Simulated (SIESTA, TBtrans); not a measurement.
# Transport through 13 atomic layers of Ge(001), Ge-terminated, between Pt(100) leads (relaxed at zero bias, lead layers held)

A study of how the conductance of 13 atomic layers of Ge(001), Ge-terminated, between Pt(100) leads (relaxed at zero bias, lead layers held) changes with the level of theory. The current runs along the third cell vector; the first and last atoms are layers of the leads.

Program: SIESTA 5.4.2 and TBtrans 5.4.2. Level of theory: PBE, numerical atomic orbitals (DZP), PseudoDojo norm-conserving files converted to PSML; other levels are named step by step, in the first sound run; inputs show where later runs differ. Results are calculated unless marked as measured.

## 1. Set-up

The cell holds 39 atoms: 26 Pt and 13 Ge. Its edges and angles: a = 3.970 Å, b = 3.970 Å, c = 44.974 Å, α = 90.0°, β = 90.0°, γ = 90.0°. Regions: left electrode layer, 8 atoms (8 Pt); scattering region, 23 atoms (10 Pt and 13 Ge); right electrode layer, 8 atoms (8 Pt). The structure's axis is c.

## 2. Relaxation with the leads held

Contact distances set the coupling to the leads, so they are relaxed before any transport step; the lead layers are held so that they stay copies of the electrode cell.

File RELAX.fdf:

```
SystemLabel RELAX
NumberOfAtoms 39
NumberOfSpecies 2
%block ChemicalSpeciesLabel
  1 78 Pt
  2 32 Ge
%endblock ChemicalSpeciesLabel
LatticeConstant 1.0 Ang
%block LatticeVectors
  3.970000 0.000000 0.000000
  0.000000 3.970000 0.000000
  0.000000 0.000000 44.974065
%endblock LatticeVectors
AtomicCoordinatesFormat Ang
%block AtomicCoordinatesAndAtomicSpecies
  0.000000 0.000000 0.992500 1
  1.985000 1.985000 0.992500 1
  1.985000 0.000000 2.977500 1
  0.000000 1.985000 2.977500 1
  0.000000 0.000000 4.962500 1
  1.985000 1.985000 4.962500 1
  1.985000 0.000000 6.947500 1
  0.000000 1.985000 6.947500 1
  0.000000 0.000000 8.932500 1
  1.985000 1.985000 8.932500 1
  1.985000 0.000000 10.917500 1
  0.000000 1.985000 10.917500 1
  0.000000 0.000000 12.658010 2
  1.985000 0.000000 14.130764 2
  1.985000 1.985000 15.603517 2
  0.000000 1.985000 17.076271 2
  0.000000 0.000000 18.549025 2
  1.985000 0.000000 20.021779 2
  1.985000 1.985000 21.494532 2
  0.000000 1.985000 22.967286 2
  0.000000 0.000000 24.440040 2
  1.985000 0.000000 25.912794 2
  1.985000 1.985000 27.385547 2
  0.000000 1.985000 28.858301 2
  0.000000 0.000000 30.331055 2
  1.985000 0.000000 32.071565 1
  0.000000 1.985000 32.071565 1
  0.000000 0.000000 34.056565 1
  1.985000 1.985000 34.056565 1
  1.985000 0.000000 36.041565 1
  0.000000 1.985000 36.041565 1
  0.000000 0.000000 38.026565 1
  1.985000 1.985000 38.026565 1
  1.985000 0.000000 40.011565 1
  0.000000 1.985000 40.011565 1
  0.000000 0.000000 41.996565 1
  1.985000 1.985000 41.996565 1
  1.985000 0.000000 43.981565 1
  0.000000 1.985000 43.981565 1
%endblock AtomicCoordinatesAndAtomicSpecies
XC.Functional GGA
XC.Authors PBE
PAO.BasisSize DZP
PAO.EnergyShift 0.01 Ry
PAO.SplitNorm 0.15
Mesh.Cutoff 200 Ry
ElectronicTemperature 1200 K
Spin non-polarized
MaxSCFIterations 100
SCF.MustConverge false
SCF.DM.Tolerance 0.001
SCF.H.Tolerance 0.01 eV
SCF.Mixer.Method Pulay
SCF.Mixer.Weight 0.1
SCF.Mixer.History 8
WriteMullikenPop 1
%block kgrid.MonkhorstPack
  4 0 0 0.0
  0 4 0 0.0
  0 0 1 0.0
%endblock kgrid.MonkhorstPack
Diag.ParallelOverK true
MD.TypeOfRun Broyden
MD.Steps 14
MD.MaxForceTol 0.1 eV/Ang
MD.MaxDispl 0.15 Ang
Geometry.Must.Converge false
WriteForces true
WriteMDXmol true
%block Geometry.Constraints
  atom [1 -- 8]
  atom [32 -- 39]
%endblock Geometry.Constraints
```

On the command line:

```
OMP_NUM_THREADS=1 mpirun -n 4 siesta RELAX.fdf > relax.out
```

What it wrote:

```text
[set-up: chosen lines alone; mixer, timer, moment and ruler lines and repeats of a warning are left out throughout]
                           *  WELCOME TO SIESTA  *
reinit: Reading from file RELAX.fdf
reinit: System Label: RELAX
Semicore shell(s) with  8 electrons included in the valence for Pt
Semicore shell(s) with 10 electrons included in the valence for Ge
%block PAO.Basis                 # Define Basis set
# WARNING: This information might be incomplete!
Pt                    5                    # Species label, number of l-shells
 n=5   0   1                         # n, l, Nzeta
   2.496
   1.000
 n=6   0   2                         # n, l, Nzeta
   6.393      4.658
   1.000      1.000
 n=5   1   1                         # n, l, Nzeta
   2.949
   1.000
 n=6   1   1                         # n, l, Nzeta
   6.393
   1.000
 n=5   2   2                         # n, l, Nzeta
   4.859      3.270
   1.000      1.000
Ge                    4                    # Species label, number of l-shells
 n=4   0   2                         # n, l, Nzeta
   5.264      3.748
   1.000      1.000
 n=4   1   2                         # n, l, Nzeta
   6.996      5.083
   1.000      1.000
 n=3   2   1                         # n, l, Nzeta
   2.782
   1.000
 n=4   2   1                         # n, l, Nzeta
   6.996
   1.000
%endblock PAO.Basis
siesta: System type = bulk
initatomlists: Number of atoms, orbitals, and projectors:     39   728  1066
redata: Spin configuration                          = none
redata: Mesh Cutoff                                 =   200.0000 Ry
redata: Max. number of SCF Iter                     =      100
Total number of electrons:   650.000000
siesta: k-grid: Number of k-points = 11
  [ 1 -- 8 ]
  [ 32 -- 39 ]
                        Begin Broyden opt. move =      0
Attempting to read DM from file... Failed...
InitMesh: MESH = 36 x 36 x 384 = 497664
InitMesh: Mesh cutoff (required, used) =   200.000   201.484 Ry
[...]
iscf     Eharris(eV)        E_KS(eV)     FreeEng(eV)     dDmax    Ef(eV) dHmax(eV)
   scf:    1   -99273.393691  -115728.249865  -115729.784017  0.996264 -0.069422644.766140
   scf:    2  4091352.398687  1216866.457892  1216866.152067101.137179-12.042450**********
   scf:    3  -113228.515946  -112928.757260  -112929.295880101.526487 -1.393799451.331685
   scf:    4  -110283.261252  -118182.877650  -118183.832727  3.914728 -2.508236563.054554
   scf:    5  -124800.377431  -122067.088728  -122068.329392  0.153672 -2.358171320.663650
   scf:    6  -121040.356218  -123465.314442  -123466.658276  0.453095 -1.668272181.472404
   scf:    7  -123607.839435  -123548.233168  -123549.591562  0.046929 -1.696460164.820869
   scf:    8  -123078.318867  -123790.839666  -123792.289765  0.303229 -2.024622 90.614036
   scf:    9  -121768.796417  -123388.511754  -123389.843780  0.338768 -1.851451195.149902
   scf:   10  -124072.729904  -123855.267610  -123856.706815  0.170564 -2.068615 76.077592
   scf:   11  -123964.416689  -123930.619784  -123932.126381  0.152995 -2.455954 26.718479
   scf:   12  -123887.257207  -123931.840865  -123933.410274  0.146444 -2.684587 26.529465
[... 108 or more further cycles, with the geometry moves between them ...]
   scf:    7  -123945.776809  -123940.263426  -123941.802757  0.025368 -2.808045 16.905188
   scf:    8  -123945.816878  -123944.377920  -123945.913438  0.026357 -2.804095  8.218112
   scf:    9  -123944.735866  -123945.473678  -123947.007837  0.012480 -2.803619  2.414438
   scf:   10  -123945.420486  -123945.514878  -123947.049417  0.004093 -2.805037  1.658041
   scf:   11  -123945.385994  -123945.506736  -123947.041088  0.003651 -2.804823  1.803924
   scf:   12  -123945.568128  -123945.556369  -123947.090409  0.002597 -2.806261  0.273074
   scf:   13  -123945.557778  -123945.557500  -123947.091713  0.000376 -2.806158  0.070039
   scf:   14  -123945.557371  -123945.557448  -123947.091658  0.000161 -2.806060  0.091322
   scf:   15  -123945.557628  -123945.557563  -123947.091787  0.000309 -2.805894  0.043518
   scf:   16  -123945.557538  -123945.557575  -123947.091820  0.000413 -2.805704  0.021326
   scf:   17  -123945.557628  -123945.557610  -123947.091819  0.000353 -2.805628  0.020194
   scf:   18  -123945.557553  -123945.557588  -123947.091830  0.000130 -2.805655  0.004936
SCF Convergence by DM+H criterion
max |DM_out - DM_in|         :     0.0001304266
max |H_out - H_in|      (eV) :     0.0049355065
SCF cycle converged after 18 iterations
[...]
siesta: E_KS(eV) =          -123945.5576
[...]
Max    0.092173    constrained
[...]
outcoor: Relaxed atomic coordinates (Ang):
[...]
siesta: Final energy (eV):
siesta:  Band Struct. =  -19508.660184
siesta:       Kinetic =   50099.640835
siesta:       Hartree =  220221.601574
siesta:         Edftu =       0.000000
siesta:       Eso     =       0.000000
siesta:    Ext. field =       0.000000
siesta:         Exch. =  -23103.022270
siesta:         Corr. =   -1427.102931
siesta:     Bulk bias =       0.000000
siesta:   Exch.-corr. =  -24530.125201
siesta:  Ion-electron = -492848.235891
siesta:       Ion-ion =  123111.561094
siesta:       Ekinion =       0.000000
siesta: D3 dispersion =       0.000000
siesta:         Total = -123945.557588
siesta:         Fermi =      -2.805655
[...]
WARNING: BASIS_ENTHALPY and BASIS_HARRIS_ENTHALPY files are deprecated. They will be removed in future releases.
[...]
Job completed
Job completed
```

It took 15 min on 4 MPI ranks of Arm Neoverse V1, shared host; peak memory 1.4 GiB.

Relaxation path:

| step | energy less that of the first step (eV) |
| --- | --- |
| 1 | 0.0000 |
| 2 | -0.1788 |
| 3 | -0.3708 |
| 4 | -0.3833 |
| 5 | -0.3998 |

The atoms that moved most (Å):

| atom | dx | dy | dz | length |
| --- | --- | --- | --- | --- |
| Ge25 | 0.000 | 0.000 | 0.136 | 0.136 |
| Ge13 | 0.000 | 0.000 | -0.136 | 0.136 |
| Pt12 | 0.000 | 0.000 | 0.071 | 0.071 |
| Pt26 | 0.000 | 0.000 | -0.070 | 0.070 |
| Pt27 | 0.000 | 0.000 | 0.059 | 0.059 |
| Pt11 | 0.000 | 0.000 | -0.056 | 0.056 |
| Ge14 | 0.000 | 0.000 | 0.034 | 0.034 |
| Ge24 | 0.000 | 0.000 | -0.034 | 0.034 |

The relaxed structure:

```xyz
39
Lattice="3.9700 0.0000 0.0000 0.0000 3.9700 0.0000 0.0000 0.0000 44.9741" Properties=species:S:1:pos:R:3 pbc="T T T"
Pt    0.0000    0.0000    0.9925
Pt    1.9850    1.9850    0.9925
Pt    1.9850    0.0000    2.9775
Pt    0.0000    1.9850    2.9775
Pt    0.0000    0.0000    4.9625
Pt    1.9850    1.9850    4.9625
Pt    1.9850    0.0000    6.9475
Pt    0.0000    1.9850    6.9475
Pt    0.0000    0.0000    8.9289
Pt    1.9850    1.9850    8.9128
Pt    1.9850    0.0000   10.8616
Pt    0.0000    1.9850   10.9885
Ge    0.0000    0.0000   12.5217
Ge    1.9850    0.0000   14.1648
Ge    1.9850    1.9850   15.6213
Ge    0.0000    1.9850   17.1063
Ge    0.0000    0.0000   18.5597
Ge    1.9850    0.0000   20.0284
Ge    1.9850    1.9850   21.4944
Ge    0.0000    1.9850   22.9605
Ge    0.0000    0.0000   24.4292
Ge    1.9850    0.0000   25.8828
Ge    1.9850    1.9850   27.3676
Ge    0.0000    1.9850   28.8248
Ge    0.0000    0.0000   30.4675
Pt    1.9850    0.0000   32.0017
Pt    0.0000    1.9850   32.1310
Pt    0.0000    0.0000   34.0649
Pt    1.9850    1.9850   34.0829
Pt    1.9850    0.0000   36.0607
Pt    0.0000    1.9850   36.0392
Pt    0.0000    0.0000   38.0266
Pt    1.9850    1.9850   38.0266
Pt    1.9850    0.0000   40.0116
Pt    0.0000    1.9850   40.0116
Pt    0.0000    0.0000   41.9966
Pt    1.9850    1.9850   41.9966
Pt    1.9850    0.0000   43.9816
Pt    0.0000    1.9850   43.9816
```

Numbers from this step:

```
free energy                            : -123947.0918 eV
Fermi energy                           : -2.806 eV
orbitals                               : 728
largest force component on a free atom : 0.09217 eV/Å
geometry steps                         : 6
```

The path lists 5 of the run's 6 geometries; the energy of the last one is missing from the table. From the first geometry to the last the energy changes by -0.411 eV.

## 3. One principal layer of the lead

This step: PBE, numerical atomic orbitals (DZP), PseudoDojo norm-conserving files converted to PSML; periodic bulk run (SIESTA 5.4.2).

System of this step: principal layer of the lead. The cell holds 8 atoms: 8 Pt. Cell: a = 3.970 Å, b = 3.970 Å, c = 7.940 Å, α = 90.0°, β = 90.0°, γ = 90.0°. The structure's axis is c.

The half-infinite leads enter through self-energies, which come from the Hamiltonian of one bulk principal layer. This run also gives the lead's Fermi level, to which the junction is matched.

File ELEC.fdf:

```
SystemLabel ELEC
NumberOfAtoms 8
NumberOfSpecies 2
%block ChemicalSpeciesLabel
  1 78 Pt
  2 32 Ge
%endblock ChemicalSpeciesLabel
LatticeConstant 1.0 Ang
%block LatticeVectors
  3.970000 0.000000 0.000000
  0.000000 3.970000 0.000000
  0.000000 0.000000 7.940000
%endblock LatticeVectors
AtomicCoordinatesFormat Ang
%block AtomicCoordinatesAndAtomicSpecies
  0.000000 0.000000 0.992500 1
  1.985000 1.985000 0.992500 1
  1.985000 0.000000 2.977500 1
  0.000000 1.985000 2.977500 1
  0.000000 0.000000 4.962500 1
  1.985000 1.985000 4.962500 1
  1.985000 0.000000 6.947500 1
  0.000000 1.985000 6.947500 1
%endblock AtomicCoordinatesAndAtomicSpecies
XC.Functional GGA
XC.Authors PBE
PAO.BasisSize DZP
PAO.EnergyShift 0.01 Ry
PAO.SplitNorm 0.15
Mesh.Cutoff 300 Ry
ElectronicTemperature 300 K
Spin non-polarized
MaxSCFIterations 200
SCF.MustConverge true
SCF.DM.Tolerance 0.0001
SCF.H.Tolerance 0.001 eV
SCF.Mixer.Method Pulay
SCF.Mixer.Weight 0.05
SCF.Mixer.History 10
WriteMullikenPop 1
%block kgrid.MonkhorstPack
  8 0 0 0.0
  0 8 0 0.0
  0 0 12 0.0
%endblock kgrid.MonkhorstPack
Diag.ParallelOverK true
TS.HS.Save true
TS.DE.Save true
```

On the command line:

```
OMP_NUM_THREADS=1 mpirun -n 4 siesta ELEC.fdf > periodic.lead.out
```

What it wrote:

```text
[set-up: chosen lines alone; mixer, timer, moment and ruler lines and repeats of a warning are left out throughout]
                           *  WELCOME TO SIESTA  *
reinit: Reading from file ELEC.fdf
reinit: System Label: ELEC
Semicore shell(s) with  8 electrons included in the valence for Pt
Semicore shell(s) with 10 electrons included in the valence for Ge
%block PAO.Basis                 # Define Basis set
# WARNING: This information might be incomplete!
Pt                    5                    # Species label, number of l-shells
 n=5   0   1                         # n, l, Nzeta
   2.496
   1.000
 n=6   0   2                         # n, l, Nzeta
   6.393      4.658
   1.000      1.000
 n=5   1   1                         # n, l, Nzeta
   2.949
   1.000
 n=6   1   1                         # n, l, Nzeta
   6.393
   1.000
 n=5   2   2                         # n, l, Nzeta
   4.859      3.270
   1.000      1.000
Ge                    4                    # Species label, number of l-shells
 n=4   0   2                         # n, l, Nzeta
   5.264      3.748
   1.000      1.000
 n=4   1   2                         # n, l, Nzeta
   6.996      5.083
   1.000      1.000
 n=3   2   1                         # n, l, Nzeta
   2.782
   1.000
 n=4   2   1                         # n, l, Nzeta
   6.996
   1.000
%endblock PAO.Basis
siesta: System type = bulk
initatomlists: Number of atoms, orbitals, and projectors:      8   152   256
redata: Spin configuration                          = none
redata: Mesh Cutoff                                 =   300.0000 Ry
redata: Max. number of SCF Iter                     =      200
Total number of electrons:   144.000000
siesta: k-grid: Number of k-points = 424
Attempting to read DM from file... Failed...
InitMesh: MESH = 48 x 48 x 90 = 207360
InitMesh: Mesh cutoff (required, used) =   300.000   355.096 Ry
[...]
iscf     Eharris(eV)        E_KS(eV)     FreeEng(eV)     dDmax    Ef(eV) dHmax(eV)
   scf:    1   -28371.127373   -28402.120645   -28402.149347  1.024533  0.466691  9.488851
   scf:    2   -28409.007988   -28405.614736   -28405.644278  0.077536  0.211273  8.510720
   scf:    3   -28426.274392   -28419.865586   -28419.902505  0.588561 -2.044163  0.101860
   scf:    4   -28419.871325   -28419.872344   -28419.909075  0.014690 -1.982768  0.155258
   scf:    5   -28419.874592   -28419.873744   -28419.911260  0.011533 -2.054573  0.011317
   scf:    6   -28419.873745   -28419.873745   -28419.911264  0.000118 -2.055221  0.009503
   scf:    7   -28419.873738   -28419.873744   -28419.911273  0.000676 -2.060501  0.000355
mix: Pulay -- inversion failed, > SVD [rank/size] 3 / 6
   scf:    8   -28419.873744   -28419.873744   -28419.911273  0.000019 -2.060435  0.000077
SCF Convergence by DM+H criterion
max |DM_out - DM_in|         :     0.0000192685
max |H_out - H_in|      (eV) :     0.0000774598
SCF cycle converged after 8 iterations
[...]
siesta: E_KS(eV) =           -28419.8737
[...]
Max    0.005025    constrained
[...]
siesta: Final energy (eV):
siesta:  Band Struct. =   -4672.665857
siesta:       Kinetic =    8100.713363
siesta:       Hartree =    4254.473955
siesta:         Edftu =       0.000000
siesta:       Eso     =       0.000000
siesta:    Ext. field =       0.000000
siesta:         Exch. =   -4855.865259
siesta:         Corr. =    -313.940213
siesta:     Bulk bias =       0.000000
siesta:   Exch.-corr. =   -5169.805471
siesta:  Ion-electron =  -17576.542011
siesta:       Ion-ion =  -18028.713579
siesta:       Ekinion =       0.000000
siesta: D3 dispersion =       0.000000
siesta:         Total =  -28419.873744
siesta:         Fermi =      -2.060435
[...]
WARNING: BASIS_ENTHALPY and BASIS_HARRIS_ENTHALPY files are deprecated. They will be removed in future releases.
[...]
Mulliken Atomic Populations:
Atom #   charge [q] valence [e]  Species
     1     0.000000   18.000000  Pt
     2    -0.000000   18.000000  Pt
     3     0.000000   18.000000  Pt
     4    -0.000000   18.000000  Pt
     5     0.000000   18.000000  Pt
     6    -0.000000   18.000000  Pt
     7     0.000000   18.000000  Pt
     8    -0.000000   18.000000  Pt
--------------------
 Total     0.000000
[...]
Job completed
Job completed
```

It took 25 s on 4 MPI ranks; peak memory 0.79 GiB.

This step gave:

```
free energy                                    : -28419.9113 eV
Fermi energy                                   : -2.060 eV
orbitals                                       : 152
largest coupling past the next principal layer : 0 eV
```

SIESTA lists orbital radii in bohr. The longest on the lead's atoms, 6.39 bohr, is 3.38 Å, so two such orbitals overlap up to 6.77 Å; the nearest atoms of layers two apart are 10.12 Å apart. The projectors of the pseudopotentials let the Hamiltonian reach a little farther than the overlap.

The open system couples each principal layer to its neighbours alone. The stored Hamiltonian has no element past the next layer.

[end of part 1 of 3]

[Logs are printed without paths, hosts, clocks, repeated set-up lines and the standing remarks that a program may print on its own settings, such as how far it seeks lower states.]

[Hosts, paths, dates, database ids (printed as entryN), source tags and the programs' standing remarks are cut or masked in the printed files.]

[The hand estimate by Mott's formula is printed only where it lies within 25 % of the full integral.]
